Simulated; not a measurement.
# Gaps and forces of fluorite-type ZrO2, displaced supercell (96 atoms) up the ladder of functionals, part 2 of 2

Wanted: a ladder of functionals for fluorite-type ZrO2, displaced supercell (96 atoms) at one geometry.

Kohn-Sham DFT, PBE, PAW (set soft_2), plane waves.

The cell: 32 Zr and 64 O. Sampling is at Γ alone, for a cell whose shortest periodic width is 10 Å.

So far. Step 8 (Functional B3LYP): Forces differ from the reference by 139 meV/Å r.m.s., 8.5 % of their size; the pressure by +0.64 GPa and the gap by +1.8 eV. It took 6.3 min and 22 cycles; the reference's time can't be set against it, since the two runs asked for unlike analyses. Step 9 (Changed: scf.occupations.width = 0.3): Forces differ from the reference by 23 meV/Å r.m.s., 1.4 % of their size; the energy by -0.87 meV/atom, the pressure by +0.062 GPa and the gap by +0.052 eV.

### Step 11. What the reference run shows

The comparisons rest on this run, so its electronic structure is set out here.

Length of the force by element:

| element | coordination | atoms | mean length of the force (eV/Å) | spread | least | most |
| --- | --- | --- | --- | --- | --- | --- |
| O | all | 64 | 2.43 | 1.15 | 0.773 | 6.19 |
| Zr | all | 32 | 2.77 | 1.34 | 0.646 | 7.57 |

Löwdin charges by element (they lack the spilled electrons, 0.035 e an atom on average):

| element | coordination | atoms | mean charge (e) | spread | least | most |
| --- | --- | --- | --- | --- | --- | --- |
| O | all | 64 | -0.669 | 0.0286 | -0.742 | -0.604 |
| Zr | all | 32 | 1.44 | 0.0266 | 1.37 | 1.49 |

States in the cell by windows of 1 eV, zero at the Fermi level; the larger projections on atomic orbitals stand beside the total:

| from (eV) | to (eV) | total | O p | Zr d |
| --- | --- | --- | --- | --- |
| -14 | -9 | 0.0 | 0.0 | 0.0 |
| -9 | -8 | 1.3 | 0.8 | 0.4 |
| -8 | -7 | 21.5 | 14.6 | 5.9 |
| -7 | -6 | 77.2 | 54.7 | 19.5 |
| -6 | -5 | 61.1 | 46.1 | 11.5 |
| -5 | -4 | 82.5 | 68.9 | 8.7 |
| -4 | -3 | 61.0 | 52.2 | 6.3 |
| -3 | -2 | 55.7 | 50.8 | 3.5 |
| -2 | -1 | 23.8 | 22.3 | 1.0 |
| -1 | 1 | 0.0 | 0.0 | 0.0 |
| 1 | 2 | 26.6 | 2.8 | 23.0 |
| 2 | 3 | 63.2 | 6.2 | 55.3 |
| 3 | 4 | 46.7 | 6.3 | 37.6 |

The curve was stored every 0.100 eV, coarse against its broadening of 0.08 eV, so these counts are rough.

Between -26 and -14 eV lie 128 more states.

The stored curve holds about 512 of the 768 electrons; the rest, give or take the few that broadening carries across the Fermi level, lie in deeper levels below its range.

The levels nearest the highest filled one (over half full), pooled over k-points and spins:

| level less the highest filled one (eV) | occupation |
| --- | --- |
| -0.376 | 2 |
| -0.325 | 2 |
| -0.257 | 2 |
| -0.171 | 2 |
| -0.0415 | 2 |
| 0 | 2 |
| 2.63 | 0 |
| 2.65 | 0 |
| 2.74 | 0 |
| 2.85 | 0 |
| 2.88 | 0 |
| 2.96 | 0 |

Valence density in the ac plane at fractional y = 0.120, with atoms of O within 0.2 Å of it. It is the smooth field of the valence electrons, not physical close to the nuclei.

Ten even steps from '0' (0.1 e/Å³) to '9' (6.9 e/Å³), each cell a mean:
```
0000000000000000001000000000
0022100002200000145200002320
0268410027730000289410015961
0168400027830000145200014741
0012100012210000000000001110
0000000000000000000000000000
0000000000000000000000000000
0024300000110000232000024310
0159710003762001596100159720
0035410003982001474100036410
0001000001331000111000001000
0000000000000000000000000000
0000000000000000000000000000
0023200001220000253100013200
0169610003772001597200159610
0158510002662000254100147510
0011100000110000000000011100
0000000000000000000000000000
0000000000000000000000000000
0023200002441000122000013210
0159610003983000486200038720
0147510002551001486200026620
0012100000000000121000001100
0000000000000000000000000000
```
Columns run along a (10.1 Å), rows up along c (10.1 Å). Atoms in or near the plane, at fractional coordinates: O at (0.12, 0.12), O at (0.38, 0.13), O at (0.38, 0.37), O at (0.11, 0.37), O at (0.12, 0.63), O at (0.38, 0.61), O at (0.35, 0.86), O at (0.11, 0.87), O at (0.62, 0.12), O at (0.88, 0.12), O at (0.87, 0.37), O at (0.62, 0.38), O at (0.62, 0.63), O at (0.87, 0.63) and more.

Electrostatic potential energy in the ac plane at fractional y = 0.120, with atoms of O within 0.2 Å of it. With pseudopotentials it is smooth inside the atoms' cores, unlike the true potential.

Ten even steps from '_' (-35 eV) to '@' (16 eV), each cell a mean:
```
##%%@@@@@@@@%%%%@@@@@@@@@@%%%%%%%%%%%%@@@@%%@@@@@@@@%%%%
%%%%**++##@@@@@@@@##**@@@@@@@@@@##--::++@@@@@@@@**==**%%
@@##..__--@@@@@@**....++@@@@@@@@**____--%%@@@@%%::__::##
@@##::__--@@@@@@++..__==@@@@@@@@%%--::++@@@@@@%%--..--%%
@@@@##**%%@@@@@@%%****%%@@@@@@@@@@@@%%@@%%%%@@@@%%##%%@@
%%@@@@@@@@@@@@@@@@@@@@@@@@@@%%@@@@@@@@@@%%%%%%@@@@@@@@%%
%%@@@@@@@@@@@@@@@@@@@@@@@@%%%%@@@@@@@@@@%%%%@@@@@@@@@@%%
@@@@++--==@@@@@@@@@@####@@@@@@@@**==**@@@@@@@@**--++%%@@
@@%%::__..##@@@@@@++....**@@@@%%::__..##@@@@%%::__..**@@
@@%%==::==%%@@@@@@==____++@@@@%%--..--%%@@@@@@==..--%%@@
%%%%%%%%@@@@@@@@@@%%++++%%@@%%%%%%##%%@@@@@@@@@@%%%%@@%%
##%%@@@@@@@@@@@@@@@@@@@@@@%%%%%%@@@@@@@@@@@@@@@@@@@@@@%%
%%%%@@@@@@@@@@@@@@@@@@@@@@%%%%%%@@@@@@@@@@@@@@@@@@@@@@%%
@@%%**==**@@@@@@@@%%****%%@@@@%%++--==%%@@@@@@##++**@@@@
@@##::__::%%@@@@@@++....**@@@@%%::__..**@@@@%%::__..##@@
@@%%::__::%%@@@@@@++....**@@@@@@++::==%%@@@@@@--__::##@@
@@@@%%##%%@@@@@@@@@@####@@@@@@@@@@@@@@@@@@@@@@%%##%%@@@@
%%%%@@@@@@@@%%%%@@@@@@@@@@%%%%@@@@@@@@%%%%%%%%@@@@@@@@@@
%%%%@@@@@@@@@@@@@@@@@@%%@@%%%%@@@@@@@@%%%%%%%%@@@@@@@@@@
@@@@**++**@@@@@@@@**----##@@@@@@%%****%%@@%%@@##++++%%@@
@@##::__..##@@@@@@==____++@@@@%%--__..**@@@@@@==__..++@@
@@%%--__::%%@@@@@@**::--##@@@@%%--__..**@@@@@@++..::**@@
%%%%##**%%@@@@@@@@@@@@@@@@%%%%%%##++##@@@@@@@@@@####%%%%
##%%@@@@@@@@%%%%@@@@@@@@@@%%####%%@@@@@@@@%%%%@@@@@@%%##
```
Columns run along a (10.1 Å; values clipped at the 3rd and 97th percentile), rows up along c (10.1 Å). Atoms in or near the plane, at fractional coordinates: O at (0.12, 0.12), O at (0.38, 0.13), O at (0.38, 0.37), O at (0.11, 0.37), O at (0.12, 0.63), O at (0.38, 0.61), O at (0.35, 0.86), O at (0.11, 0.87), O at (0.62, 0.12), O at (0.88, 0.12), O at (0.87, 0.37), O at (0.62, 0.38), O at (0.62, 0.63), O at (0.87, 0.63) and more.

Mean Löwdin charges: O -0.67, Zr +1.44 e (they miss 0.44 % of the electrons, so they add up to more than the cell's charge). The largest share in the top eV of filled states is O p (94 % of the projected weight), and in the lowest eV of empty states Zr d (89 % of the projected weight).

### Step 12. Structure statistics

These statistics describe the geometry on which the runs were made.

Density 6.28 g/cm³, 10.86 Å³ an atom.

g(r), total and by pair (bins of 0.1 Å):

| r (Å) | total | O-O | O-Zr | Zr-Zr |
| --- | --- | --- | --- | --- |
| 1.75 | 0.00 | 0.00 | 0.00 | 0.00 |
| 1.85 | 0.26 | 0.00 | 0.58 | 0.00 |
| 1.95 | 0.42 | 0.00 | 0.95 | 0.00 |
| 2.05 | 2.31 | 0.00 | 5.19 | 0.00 |
| 2.15 | 2.37 | 0.18 | 5.15 | 0.00 |
| 2.25 | 2.52 | 0.16 | 5.51 | 0.00 |
| 2.35 | 2.21 | 1.74 | 3.23 | 0.00 |
| 2.45 | 1.89 | 3.57 | 0.68 | 0.00 |
| 2.55 | 1.34 | 2.63 | 0.38 | 0.00 |
| 2.65 | 1.13 | 2.55 | 0.00 | 0.00 |
| 2.75 | 0.50 | 1.13 | 0.00 | 0.00 |
| 2.85 | 0.04 | 0.10 | 0.00 | 0.00 |
| 2.95 | 0.04 | 0.09 | 0.00 | 0.00 |
| 3.05 | 0.00 | 0.00 | 0.00 | 0.00 |
| 3.15 | 0.00 | 0.00 | 0.00 | 0.00 |
| 3.25 | 0.09 | 0.08 | 0.00 | 0.46 |
| 3.35 | 0.61 | 1.01 | 0.00 | 1.43 |
| 3.45 | 1.55 | 2.44 | 0.00 | 4.21 |
| 3.55 | 2.33 | 3.28 | 0.00 | 7.85 |
| 3.65 | 1.96 | 3.04 | 0.00 | 5.49 |
| 3.75 | 1.14 | 1.62 | 0.00 | 3.81 |
| 3.85 | 0.40 | 0.49 | 0.19 | 0.87 |
| 3.95 | 0.42 | 0.13 | 0.80 | 0.10 |
| 4.05 | 1.42 | 0.05 | 3.15 | 0.00 |
| 4.15 | 2.32 | 0.40 | 4.82 | 0.00 |
| 4.25 | 2.63 | 1.16 | 4.75 | 0.00 |
| 4.35 | 1.88 | 1.35 | 2.88 | 0.00 |
| 4.45 | 0.99 | 1.49 | 0.74 | 0.00 |
| 4.55 | 0.36 | 0.57 | 0.23 | 0.00 |
| 4.65 | 0.19 | 0.36 | 0.06 | 0.07 |
| 4.75 | 0.06 | 0.13 | 0.00 | 0.07 |
| 4.85 | 0.12 | 0.15 | 0.00 | 0.48 |
| 4.95 | 0.42 | 0.61 | 0.00 | 1.39 |
| 5.05 | 0.61 | 1.02 | 0.00 | 1.46 |
| 5.15 | 0.58 | 0.78 | 0.17 | 1.41 |
| 5.25 | 0.45 | 0.29 | 0.47 | 1.00 |
| 5.35 | 0.70 | 0.26 | 1.30 | 0.11 |
| 5.45 | 1.41 | 0.67 | 2.49 | 0.05 |
| 5.55 | 2.23 | 2.18 | 2.83 | 0.00 |
| 5.65 | 2.14 | 2.82 | 2.01 | 0.00 |
| 5.75 | 1.41 | 2.48 | 0.70 | 0.00 |
| 5.85 | 0.58 | 1.09 | 0.18 | 0.19 |
| 5.95 | 0.46 | 0.80 | 0.06 | 0.68 |
| 6.05 | 0.81 | 1.22 | 0.00 | 2.43 |

Bonds by pair of elements; cutoffs follow the first minimum of g(r), held within bounds set by covalent radii, and pairs that aren't listed don't count as bonded:

| pair A-B | cutoff (Å) | bonds | mean length (Å) | spread (Å) | shortest (Å) | B about A | A about B |
| --- | --- | --- | --- | --- | --- | --- | --- |
| O-Zr | 2.88 | 256 | 2.20 | 0.138 | 1.88 | 4 | 8 |

How many atoms have how many bonded neighbours:

| element | mean | 4 | 8 |
| --- | --- | --- | --- |
| O | 4 | 64 | 0 |
| Zr | 8 | 0 | 32 |

Counting bonds as in the table, all O atoms have 4 and all Zr atoms have 8 bonded neighbours.

The surroundings of Zr70, which bears the longest force, nearest first, numbered as they follow in the input and with coordinates relative to it.

| atom | x | y | z | distance (Å) | bonds | Löwdin charge (e) | Fx | Fy | Fz (eV/Å) |
| --- | --- | --- | --- | --- | --- | --- | --- | --- | --- |
| Zr70 | 0.00 | 0.00 | 0.00 | 0.00 | 8 | 1.37 | -5.67 | -3.87 | -3.20 |
| O71 | 0.96 | 1.12 | 1.19 | 1.89 | 4 | -0.61 | 1.27 | 1.55 | 3.61 |
| O51 | 0.84 | 1.22 | -1.19 | 1.90 | 4 | -0.63 | 2.61 | -0.71 | -1.18 |
| O56 | 0.87 | -1.42 | -1.31 | 2.12 | 4 | -0.68 | 0.59 | 1.49 | 0.28 |
| O66 | 0.87 | -1.49 | 1.31 | 2.17 | 4 | -0.67 | -0.17 | 1.76 | 0.03 |
| O69 | -1.51 | 1.19 | 1.26 | 2.29 | 4 | -0.65 | -0.95 | -0.49 | 0.04 |
| O53 | -1.60 | 1.10 | -1.37 | 2.38 | 4 | -0.69 | -0.16 | 1.32 | 2.92 |
| O60 | -1.65 | -1.30 | -1.17 | 2.40 | 4 | -0.68 | 0.74 | -1.72 | -1.42 |
| O62 | -1.69 | -1.33 | 1.28 | 2.50 | 4 | -0.66 | 0.68 | -0.31 | 1.57 |

The column of bonds counts only the pairs O-Zr within 2.88 Å; other neighbours, such as metal atoms beside each other in a compound, aren't counted, and periodic images can show an atom twice.

### Step 13. Results

| Property | Result |
| --- | --- |
| free energy per atom | -1774.4047 eV/atom |
| density | 6.28 g/cm³ |
| pressure | 15.73 GPa |
| r.m.s. force component | 1.629 eV/Å |
| gap (highest filled to lowest empty level) | 2.63 eV |
| wall time of the 8 DFT runs | 21 min |

What this shows: In order of size, the gap is 2.53 eV (LDA), 2.57 eV (PBEsol), 2.63 eV (PBE), 3.01 eV (r2SCAN), 4.06 eV (HSE06), 4.41 eV (B3LYP) and 4.82 eV (PBE0). Among the changes of functional, dispersion, potentials or spin set against this reference, functional B3LYP moves the forces most, by 139 meV/Å r.m.s. (8.5 %). The gap changes by +1.43 eV with HSE06.

Between filled and empty levels lie 2.63 eV at Γ alone; the mesh holds the band edges only if they fold onto it, so the gap at this level can be narrower or closed, while semilocal functionals tend to narrow gaps against experiment. Counting bonds as in the table, all O atoms have 4 and all Zr atoms have 8 bonded neighbours.

What to keep in mind: The geometry was built by rule, was displaced at random and isn't relaxed at this level: its force components are 1.6 eV/Å r.m.s. The pressure of 16 GPa belongs to a cell and atoms that aren't relaxed at this level.

Measured cost of this study's runs, whether or not they are used above (ZrO2, 96 atoms, k-mesh 1×1×1), all on 4 threads of Arm Neoverse V2, shared host:

| run | level | cutoff | wall time |
| --- | --- | --- | --- |
| SCF and DOS | PBE | 420 eV | 27 s |
| SCF and DOS | HSE06 | 420 eV | 6.2 min |
| SCF and DOS | r2SCAN | 500 eV | 43 s |
| SCF and DOS | LDA | 420 eV | 23 s |
| SCF and DOS | PBE0 | 420 eV | 6.4 min |
| SCF and DOS | PBEsol | 420 eV | 24 s |
| SCF and DOS | B3LYP | 420 eV | 6.3 min |
| SCF and DOS (altered settings) | PBE | 420 eV | 26 s |

[Logs are printed without paths, hosts, clocks, repeated set-up lines and the standing remarks that a program may print on its own settings, such as how far it seeks lower states.]

[Hosts, paths, dates, database ids (printed as entryN), source tags and the programs' standing remarks are cut or masked in the printed files.]
